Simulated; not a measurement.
# Y on Au(111): change of the work function

Aim: the work function of Au(111) at several coverages of Y (fcc site), and the dipole that each adsorbate carries.

Calculated with an electronic-structure code; plane-wave DFT, PBE, built-in PAW.

### 1. The starting structure

The cell holds 4 atoms: 4 Au. Its edges and angles: a = 2.885 Å, b = 2.885 Å, c = 25.067 Å, α = 90.0°, β = 90.0°, γ = 60.0°. Vacuum lies along c.

### 2. The clean slab

The bare slab comes first, as the zero from which every change is counted. The two lowest layers are held at bulk places and the upper ones relax. The dipole correction removes the false field that a one-sided slab makes across the periodic vacuum, so each face gets a flat vacuum level of its own.

input.yaml

```yaml
crystal:
  lattice:
    - [2.8849956672, 0.0, 0.0]
    - [1.4424978336, 2.4984795376, 0.0]
    - [0.0, 0.0, 25.0667672949]
  atoms:
    - { symbol: Au, position: [0.0, 0.0, 0.3590411118] }
    - { symbol: Au, position: [0.3333333333, 0.3333333333, 0.4530137039] }
    - { symbol: Au, position: [0.6666666667, 0.6666666667, 0.5469862961] }
    - { symbol: Au, position: [0.0, 0.0, 0.6409588882] }
kpoints:
  mp_grid: { grid: [12, 12, 1] }
hamiltonian:
  xc: pbe
scf:
  occupations: { method: fermi_dirac, width: 0.1 }
  convergence: { dr2_threshold: 1.0e-08 }
efield:
  axis: 3
  dipole_correction: true
  ramp_position: 0.97
  ramp_width: 0.06
relax:
  f_tol: 0.02
  max_steps: 60
  constraints: [{ sites: [0, 1] }]
output:
  write_potential: true
  write_density: true
  volumetric_format: npy
```

The run is started by

```sh
> dft run input.yaml --threads 4 --pin off --max-ram 16384MiB --backend cpu --events-out ev --progress --plain --runs-dir out
```

Numbers of over 12 decimals in the logs are rounded to 6 here.

Log:

```text
Engine: dft, aarch64-unknown-linux-gnu
Pseudopotentials: kind: paw
Pseudopotential: Au, paw, valence charge 19, recommended cutoff 420 eV (normal), Au.paw
Functional definition: PBE
  parameter kappa = 0.804
  parameter beta = 0.066725
  exchange = pbe_x(kappa = kappa, mu = beta*pi^2/3)
  correlation = pbe_c(beta = beta)
Crystal: 4 atoms, lattice volume = 180.684 Å³
Basis set: ecut = 420 eV, 3551 PW (Γ), exchange–correlation on 40×40×360 points (8 copies of the dense FFT grid, shifted against one another)
Bands: 46, of which v1, the nominal top of the filled ones, is band 38 counted from 1 (37 counted from 0)
Symmetry: 6 space group operations
k-points: 19 of 144 (time reversal used)
Non-local potential: Au, projectors of the file, l = 0: 3, l = 1: 2, l = 2: 2, l = 3: 1
PAW form: soft (Blöchl's): semilocal exchange-correlation on the pseudo side does not see the compensation charge
PAW one-centre angular grid: Au, 590 points (default); XC on 64 Gauss nodes
Initial density: superposition of atomic densities (neutral atoms: chi_scale 0, normalization atom), corrected by the library's trained network
Initial wavefunctions: pseudopotential atomic-orbital guess
Functional: x = pbe(κ = 0.804, μ = 0.219515), c = pbe(β = 0.066725)
SCF iter   1: F=—  HF=-52596.643584 eV  |F-HF|=—  |Δ(HF+E_count)|=         —  Δρ=2.65e-3  dr2=1.90e-1  ethr=1.77e-3  p=0.000 e·Å  D=2.37e-14 V/Å  ΔV_dip=-0.00 eV  dr2_dipole=3.35e-8  V_vac-E_F(+/−)=4.66/4.66 eV  ⟨swp⟩=8.5  Hψ=3805  notcnv=0  defer=13
efield: sawtooth ramp at fractional position 0.9700 (set: `efield.ramp_position`, or a place that a band, a saddle search or an elastic batch's reference lends), width 0.0600; the density the first Hamiltonian is built on has a dipole p = 0.000 e·Å; the dipole correction subtracts the counter field D = 2.37e-14 V/Å, which shifts the + side's vacuum level by -0.00 eV against the − side's; the planar-averaged density in the ramp window peaks in size at 8.1e-6 e/Å³
preconditioner: auto → LDOS  [metal: Δε(μ)=0.172 eV  Ē_g=9.110 eV  σ=0.100 eV  W_gap=0.38  n_scr=18 (ndim 8)  ℏωp=18.3 eV  f_vac=0.579  D(μ)=1.84/eV (n_scr^D=10)  β→1.0]
SCF iter   2: F=—  HF=-52596.644385 eV  |F-HF|=—  |Δ(HF+E_count)|=   8.01e-4  Δρ=2.54e-3  dr2=2.99e-2  ethr=2.50e-4  p=-0.000 e·Å  D=-4.26e-5 V/Å  ΔV_dip=0.00 eV  dr2_dipole=1.06e-8  V_vac-E_F(+/−)=5.15/5.15 eV  ⟨swp⟩=2.2  Hψ=1469  notcnv=0  defer=30
SCF iter   3: F=—  HF=-52596.638968 eV  |F-HF|=—  |Δ(HF+E_count)|=   5.42e-3  Δρ=5.04e-4  dr2=1.80e-3  ethr=3.94e-5  p=-0.000 e·Å  D=-1.46e-5 V/Å  ΔV_dip=0.00 eV  dr2_dipole=1.40e-8  V_vac-E_F(+/−)=5.06/5.05 eV  ⟨swp⟩=2.0  Hψ=1309  notcnv=0  defer=30
SCF iter   4: F=—  HF=-52596.638909 eV  |F-HF|=—  |Δ(HF+E_count)|=   5.84e-5  Δρ=2.39e-4  dr2=4.64e-4  ethr=2.37e-6  p=-0.000 e·Å  D=-5.95e-6 V/Å  ΔV_dip=0.00 eV  dr2_dipole=7.80e-11  V_vac-E_F(+/−)=5.08/5.08 eV  ⟨swp⟩=2.3  Hψ=1444  notcnv=0  defer=30
SCF iter   5: F=—  HF=-52596.638839 eV  |F-HF|=—  |Δ(HF+E_count)|=   7.03e-5  Δρ=6.27e-5  dr2=1.28e-5  ethr=6.10e-7  p=-0.000 e·Å  D=-2.82e-6 V/Å  ΔV_dip=0.00 eV  dr2_dipole=2.92e-11  V_vac-E_F(+/−)=5.09/5.09 eV  ⟨swp⟩=2.1  Hψ=1264  notcnv=0  defer=30
SCF iter   6: F=—  HF=-52596.638844 eV  |F-HF|=—  |Δ(HF+E_count)|=   5.10e-6  Δρ=1.93e-5  dr2=5.64e-7  ethr=1.69e-8  p=-0.000 e·Å  D=-1.44e-6 V/Å  ΔV_dip=0.00 eV  dr2_dipole=5.84e-11  V_vac-E_F(+/−)=5.09/5.09 eV  ⟨swp⟩=3.1  Hψ=1625  notcnv=0  defer=30
SCF iter   7: F=—  HF=-52596.638889 eV  |F-HF|=—  |Δ(HF+E_count)|=   4.47e-5  Δρ=6.30e-6  dr2=5.34e-8  ethr=7.43e-10  p=-0.000 e·Å  D=-6.30e-7 V/Å  ΔV_dip=0.00 eV  dr2_dipole=1.48e-11  V_vac-E_F(+/−)=5.09/5.09 eV  ⟨swp⟩=2.1  Hψ=1289  notcnv=0  defer=30
SCF iter   8: F=-52596.638889 eV  HF=-52596.638889 eV  |F-HF|=8.84e-9  |Δ(HF+E_count)|=   2.57e-7  Δρ=1.33e-6  dr2=2.77e-9  ethr=1.32e-11  p=-0.000 e·Å  D=-8.92e-8 V/Å  ΔV_dip=0.00 eV  dr2_dipole=6.00e-13  V_vac-E_F(+/−)=5.09/5.09 eV  ⟨swp⟩=10.5  Hψ=6252  notcnv=0
SCF 1 converged in 8 iterations: F = -52596.638889 eV  dr2 = 2.77e-9
  greatest PAW one-centre occupation: 1.000 electrons in one spin orbital (limit 2), on the Au atom at site 0 (counted from 0), in its partial waves of l = 0
relax step   1: F+E_penalty+E_count = -52596.63888925 eV  Δ(F+E_penalty+E_count) = +0.000e0 eV  max|allowed force component| = 4.529e-1 eV/Å  Δτ_max = 0.0000 Å  (8 SCF iters, accepted)
Initial density: handed on by an earlier stage of this run
Initial wavefunctions: those handed on with the density
iter 1 solved again at ethr=6.60e-5 eV; its pass at ethr=3.10e-3 eV (dr2=5.02e-2 eV) is discarded
SCF iter   1: F=—  HF=-52596.690389 eV  |F-HF|=—  |Δ(HF+E_count)|=         —  Δρ=5.26e-3  dr2=5.37e-2  ethr=6.60e-5  p=0.000 e·Å  D=2.11e-6 V/Å  ΔV_dip=-0.00 eV  dr2_dipole=6.16e-4  V_vac-E_F(+/−)=5.11/5.11 eV  ⟨swp⟩=2.0  Hψ=3735  notcnv=0  defer=19
efield: sawtooth ramp at fractional position 0.9700 (set: `efield.ramp_position`, or a place that a band, a saddle search or an elastic batch's reference lends), width 0.0600; the density the first Hamiltonian is built on has a dipole p = 0.000 e·Å; the dipole correction subtracts the counter field D = 2.11e-6 V/Å, which shifts the + side's vacuum level by -0.00 eV against the − side's; the planar-averaged density in the ramp window peaks in size at 1.2e-5 e/Å³
preconditioner: auto → LDOS  [metal: Δε(μ)=0.042 eV  Ē_g=9.104 eV  σ=0.100 eV  W_gap=0.10  n_scr=18 (ndim 8)  ℏωp=18.3 eV  f_vac=0.572  D(μ)=2.06/eV (n_scr^D=10)  β→1.0]
SCF iter   2: F=—  HF=-52596.694778 eV  |F-HF|=—  |Δ(HF+E_count)|=   4.39e-3  Δρ=3.93e-3  dr2=9.20e-2  ethr=6.60e-5  p=0.004 e·Å  D=3.99e-3 V/Å  ΔV_dip=-0.10 eV  dr2_dipole=1.25e-2  V_vac-E_F(+/−)=4.99/5.09 eV  ⟨swp⟩=2.4  Hψ=1486  notcnv=0  defer=19
SCF iter   3: F=—  HF=-52596.676926 eV  |F-HF|=—  |Δ(HF+E_count)|=   1.79e-2  Δρ=6.43e-4  dr2=3.08e-3  ethr=6.60e-5  p=-0.002 e·Å  D=-1.74e-3 V/Å  ΔV_dip=0.04 eV  dr2_dipole=9.43e-4  V_vac-E_F(+/−)=5.14/5.10 eV  ⟨swp⟩=2.1  Hψ=1442  notcnv=0  defer=19
SCF iter   4: F=—  HF=-52596.676902 eV  |F-HF|=—  |Δ(HF+E_count)|=   2.43e-5  Δρ=3.74e-4  dr2=7.20e-4  ethr=4.05e-6  p=-0.002 e·Å  D=-2.42e-3 V/Å  ΔV_dip=0.06 eV  dr2_dipole=5.96e-5  V_vac-E_F(+/−)=5.15/5.09 eV  ⟨swp⟩=2.1  Hψ=1311  notcnv=0  defer=22
SCF iter   5: F=—  HF=-52596.676753 eV  |F-HF|=—  |Δ(HF+E_count)|=   1.49e-4  Δρ=7.00e-5  dr2=3.56e-5  ethr=9.47e-7  p=-0.003 e·Å  D=-3.00e-3 V/Å  ΔV_dip=0.08 eV  dr2_dipole=5.36e-6  V_vac-E_F(+/−)=5.17/5.09 eV  ⟨swp⟩=2.1  Hψ=1300  notcnv=0  defer=22
[...]
efield: sawtooth ramp at fractional position 0.9700 (set: `efield.ramp_position`, or a place that a band, a saddle search or an elastic batch's reference lends), width 0.0600; the density the first Hamiltonian is built on has a dipole p = -0.003 e·Å; the dipole correction subtracts the counter field D = -2.99e-3 V/Å, which shifts the + side's vacuum level by +0.08 eV against the − side's; the planar-averaged density in the ramp window peaks in size at 1.1e-5 e/Å³
preconditioner: auto → LDOS  [metal: Δε(μ)=0.030 eV  Ē_g=9.090 eV  σ=0.100 eV  W_gap=0.07  n_scr=18 (ndim 8)  ℏωp=18.3 eV  f_vac=0.571  D(μ)=2.08/eV (n_scr^D=10)  β→1.0]
SCF iter   2: F=—  HF=-52596.680183 eV  |F-HF|=—  |Δ(HF+E_count)|=   3.19e-5  Δρ=1.03e-3  dr2=4.91e-3  ethr=7.51e-6  p=-0.001 e·Å  D=-1.07e-3 V/Å  ΔV_dip=0.03 eV  dr2_dipole=1.07e-3  V_vac-E_F(+/−)=5.12/5.09 eV  ⟨swp⟩=2.3  Hψ=1669  notcnv=0  defer=32
SCF iter   3: F=—  HF=-52596.679185 eV  |F-HF|=—  |Δ(HF+E_count)|=   9.98e-4  Δρ=1.75e-4  dr2=8.20e-5  ethr=6.46e-6  p=-0.003 e·Å  D=-2.60e-3 V/Å  ΔV_dip=0.07 eV  dr2_dipole=9.63e-6  V_vac-E_F(+/−)=5.16/5.09 eV  ⟨swp⟩=2.0  Hψ=1319  notcnv=0  defer=32
SCF iter   4: F=—  HF=-52596.679167 eV  |F-HF|=—  |Δ(HF+E_count)|=   1.78e-5  Δρ=6.40e-5  dr2=1.93e-5  ethr=1.08e-7  p=-0.003 e·Å  D=-2.59e-3 V/Å  ΔV_dip=0.06 eV  dr2_dipole=7.14e-6  V_vac-E_F(+/−)=5.15/5.09 eV  ⟨swp⟩=3.1  Hψ=1610  notcnv=0  defer=32
SCF iter   5: F=—  HF=-52596.679194 eV  |F-HF|=—  |Δ(HF+E_count)|=   2.68e-5  Δρ=3.22e-5  dr2=5.78e-6  ethr=2.54e-8  p=-0.003 e·Å  D=-2.71e-3 V/Å  ΔV_dip=0.07 eV  dr2_dipole=1.92e-6  V_vac-E_F(+/−)=5.16/5.09 eV  ⟨swp⟩=2.3  Hψ=1097  notcnv=0  defer=32
SCF iter   6: F=—  HF=-52596.679242 eV  |F-HF|=—  |Δ(HF+E_count)|=   4.82e-5  Δρ=7.79e-6  dr2=3.31e-7  ethr=7.61e-9  p=-0.003 e·Å  D=-2.76e-3 V/Å  ΔV_dip=0.07 eV  dr2_dipole=1.31e-7  V_vac-E_F(+/−)=5.16/5.09 eV  ⟨swp⟩=2.6  Hψ=1366  notcnv=0  defer=32
SCF iter   7: F=-52596.679242 eV  HF=-52596.679242 eV  |F-HF|=2.74e-8  |Δ(HF+E_count)|=   1.23e-9  Δρ=2.02e-6  dr2=8.87e-9  ethr=1.32e-11  p=-0.003 e·Å  D=-2.78e-3 V/Å  ΔV_dip=0.07 eV  dr2_dipole=7.36e-10  V_vac-E_F(+/−)=5.16/5.09 eV  ⟨swp⟩=8.9  Hψ=6680  notcnv=0
SCF 3 converged in 7 iterations: F = -52596.679242 eV  dr2 = 8.87e-9
relax step   3: F+E_penalty+E_count = -52596.67924179 eV  Δ(F+E_penalty+E_count) = -2.442e-3 eV  max|allowed force component| = 3.338e-2 eV/Å  Δτ_max = 0.0445 Å  (7 SCF iters, accepted)
SCF iter   1: F=—  HF=-52596.679325 eV  |F-HF|=—  |Δ(HF+E_count)|=         —  Δρ=2.15e-4  dr2=1.30e-4  ethr=1.62e-6  p=-0.003 e·Å  D=-2.78e-3 V/Å  ΔV_dip=0.07 eV  dr2_dipole=2.24e-5  V_vac-E_F(+/−)=5.16/5.09 eV  ⟨swp⟩=3.0  Hψ=1833  notcnv=0  defer=33
efield: sawtooth ramp at fractional position 0.9700 (set: `efield.ramp_position`, or a place that a band, a saddle search or an elastic batch's reference lends), width 0.0600; the density the first Hamiltonian is built on has a dipole p = -0.003 e·Å; the dipole correction subtracts the counter field D = -2.78e-3 V/Å, which shifts the + side's vacuum level by +0.07 eV against the − side's; the planar-averaged density in the ramp window peaks in size at 1.2e-5 e/Å³
preconditioner: auto → LDOS  [metal: Δε(μ)=0.025 eV  Ē_g=9.092 eV  σ=0.100 eV  W_gap=0.06  n_scr=18 (ndim 8)  ℏωp=18.3 eV  f_vac=0.571  D(μ)=2.08/eV (n_scr^D=10)  β→1.0]
SCF iter   2: F=—  HF=-52596.679299 eV  |F-HF|=—  |Δ(HF+E_count)|=   2.61e-5  Δρ=1.39e-4  dr2=8.08e-5  ethr=1.71e-7  p=-0.003 e·Å  D=-3.01e-3 V/Å  ΔV_dip=0.08 eV  dr2_dipole=1.09e-5  V_vac-E_F(+/−)=5.17/5.09 eV  ⟨swp⟩=2.6  Hψ=1757  notcnv=0  defer=33
SCF iter   3: F=—  HF=-52596.679293 eV  |F-HF|=—  |Δ(HF+E_count)|=   5.89e-6  Δρ=2.59e-5  dr2=1.41e-6  ethr=1.06e-7  p=-0.003 e·Å  D=-2.83e-3 V/Å  ΔV_dip=0.07 eV  dr2_dipole=1.27e-7  V_vac-E_F(+/−)=5.16/5.09 eV  ⟨swp⟩=2.0  Hψ=1266  notcnv=0  defer=33
SCF iter   4: F=—  HF=-52596.679345 eV  |F-HF|=—  |Δ(HF+E_count)|=   5.24e-5  Δρ=7.47e-6  dr2=1.30e-7  ethr=1.86e-9  p=-0.003 e·Å  D=-2.85e-3 V/Å  ΔV_dip=0.07 eV  dr2_dipole=3.26e-9  V_vac-E_F(+/−)=5.16/5.09 eV  ⟨swp⟩=2.8  Hψ=1607  notcnv=0  defer=33
SCF iter   5: F=-52596.679345 eV  HF=-52596.679345 eV  |F-HF|=1.63e-8  |Δ(HF+E_count)|=   1.80e-9  Δρ=1.58e-6  dr2=5.83e-9  ethr=1.32e-11  p=-0.003 e·Å  D=-2.84e-3 V/Å  ΔV_dip=0.07 eV  dr2_dipole=1.44e-10  V_vac-E_F(+/−)=5.16/5.09 eV  ⟨swp⟩=8.5  Hψ=6508  notcnv=0
SCF 4 converged in 5 iterations: F = -52596.679345 eV  dr2 = 5.83e-9
relax step   4: F+E_penalty+E_count = -52596.67934504 eV  Δ(F+E_penalty+E_count) = -1.032e-4 eV  max|allowed force component| = 3.321e-4 eV/Å  Δτ_max = 0.0072 Å  (5 SCF iters, accepted)
NSCF: frozen V_eff on 19 k-points
the band table was solved once a step of the walk had ended and its energy, with any forces and stress, was formed, with the checks that follow a solve (4848 applications of the Hamiltonian). They found nothing against the state; the energy, forces and stress were not computed again (output.eigenvalues in the input reference)
WARN: The input density's exchange-correlation potential varies sharply where the density is thin. Do not read a vacuum level from v_tot or v_xc, or from such a field of the output density. On a cell that repeats whose density bears no net charge and no dipole along the vacuum's axis use v_es (v_loc + v_h of the components); under efield.dipole_correction with no amplitude use v_es + v_field, which holds any external [...]
SCF converged after 5 iterations
Free energy (F): -52596.679345 eV
Harris-Foulkes:  -52596.679345 eV  (|F-HF|=1.63e-8)
Internal energy: -52596.616976 eV  (E = F + TS)
E sigma→0 (E₀):  -52596.648161 eV
Entropy (-TS):   -0.062369 eV (-15.592 meV/atom)
Fermi energy:    4.576791 eV
Dipole field:    D = -0.002861 V/Å  (p = -0.002856 e·Å, saw-weighted, corrected)
Work function:   Φ+ = 5.1611 eV   Φ− = 5.0894 eV
Levels:          The Fermi level and band energies are counted from a zero that moves with the ramp; work functions are not
--- Per-component energies (eV) ---
  E_band       = -2028.269013
  E_kinetic    = 2417.174752
  E_local      = -123812.545826  (includes V_loc(G=0)·N_el)
  E_nonlocal   = 297.482365
  E_hartree    = 60807.441548
  E_xc         = -909.996381
  E_vxc        = -1098.008811  (∫ρ·V_xc dr)
  E_paw        = -38827.364877  (= ΣΔE_a)
  E_vpaw       = -1447.265217  (= ΣTr[D̂ρ^β])
  E_aug_tail   = 0.005791  (compensation charges beyond the density's cutoff)
  E_efield     = 0.000004  (sawtooth field / dipole correction)
  E_vefield    = 0.016680  (∫n·V_field dr)
  E_ewald      = 47431.185648
  E_smearing   = -0.062369  (= −TS)
  E_closure    = 0.000000  (closes the sum)
  Σ components = -52596.679345   (vs F -52596.679345, Δ=0.00e0)
--- Forces (eV/Å), atoms counted from 1 ---
  atom   1  Au    -0.00000000     0.00000000    -0.46100368
  atom   2  Au     0.00000000    -0.00000000     0.46099689
  atom   3  Au     0.00000000    -0.00000000    -0.00028474
  atom   4  Au     0.00000000    -0.00000000     0.00033215
  max |Σ_I F_I| component: 4.06e-5 eV/Å
--- Band table (eV; the first three rows and the last of 19) ---
  k-point 0: bands = [... 34 lower, 1.7691, 2.2535, 2.2535, 2.5120, 2.5120, 3.2454, 4.5875, 8.8871, ... 4 higher]
  k-point 1: bands = [... 34 lower, 1.7913, 1.9875, 2.2470, 2.3346, 2.5176, 3.6533, 5.1813, 8.9999, ... 4 higher]
  k-point 2: bands = [... 34 lower, 1.7371, 1.7451, 2.2250, 2.5297, 2.6213, 4.3338, 6.3960, 9.3547, ... 4 higher]
  k-point 18: bands = [... 34 lower, 2.3516, 2.3787, 7.4935, 7.5162, 7.5524, 8.1112, 9.4211, 9.4522, ... 4 higher]
--- Relaxed structure (4 steps of the walk, 4 accepted, 0 SCFs on fresh bases) ---
  F+E_penalty+E_count = -52596.67934504 eV   max|allowed force component| = 3.321e-4 eV/Å
  atoms:
    - { symbol: Au, position: [0.0, 0.0, 0.359041] }
    - { symbol: Au, position: [0.333333, 0.333333, 0.453014] }
    - { symbol: Au, position: [0.666667, 0.666667, 0.550234] }
    - { symbol: Au, position: [1.4451660324752276e-17, 0, 0.649948] }
```

Wall time 13 s (4 threads of Arm Neoverse V1, shared host); peak memory 0.52 GiB.

Relaxation path:

```
step  energy less that of the first step (eV)  largest force component (eV/Å)
   1                                   0.0000                          0.4529
   2                                  -0.0379                          0.1601
   3                                  -0.0404                          0.0334
   4                                  -0.0405                          0.0003
```

Forces are held to the 6 operations that the run works with; a distortion that breaks them can't arise in this run.

The atoms that moved most (Å):

```
atom     dx     dy     dz  length
 Au4  0.000  0.000  0.225   0.225
 Au3  0.000  0.000  0.081   0.081
```

The relaxed structure:

```xyz
4
Lattice="2.8850 0.0000 0.0000 1.4425 2.4985 0.0000 0.0000 0.0000 25.0668" Properties=species:S:1:pos:R:3
Au    0.0000    0.0000    9.0000
Au    1.4425    0.8328   11.3556
Au    2.8850    1.6657   13.7926
Au    0.0000    0.0000   16.2921
```

This step gave:

```yaml
energy_at_zero_smearing: -52596.6482 eV
work_function_upper_face: 5.161 eV
work_function_lower_face: 5.089 eV
dipole_along_the_normal: -0.002856 e·Å
step_between_the_vacuum_levels: 0.07171 eV
```

Running mean over 2.356 Å of the planar mean; the ramp of the sawtooth is left out. Table of electron's electrostatic potential energy less the Fermi level by z:

```
z (Å)  electron's electrostatic potential energy less the Fermi level (eV)
    4                                                                 5.09
    5                                                                 5.09
    6                                                                 5.03
    7                                                                 4.02
    8                                                                -3.47
    9                                                                -8.30
   10                                                                -8.66
   11                                                                -8.73
   12                                                                -8.28
   13                                                                -8.13
   14                                                                -8.47
   15                                                                -7.31
   16                                                                -8.13
   17                                                                -5.77
   18                                                                 2.69
   19                                                                 5.02
   20                                                                 5.15
   21                                                                 5.16
   22                                                                 5.16
```

The relaxation took 4 steps and lowered the energy by 0.040 eV; the largest force on the free atoms ends at 3.3e-4 eV/Å.

The work function of the upper face is 5.16 eV.

[end of part 1 of 4]

[Logs are printed without paths, hosts, clocks, repeated set-up lines and the standing remarks that a program may print on its own settings, such as how far it seeks lower states.]

[Hosts, paths, dates, database ids (printed as entryN), source tags and the programs' standing remarks are cut or masked in the printed files.]

[Maps of the electrostatic potential energy from the program leave out the sawtooth potential of an applied field or a dipole correction, so their vacuum need not be flat; planar profiles and work functions include it.]
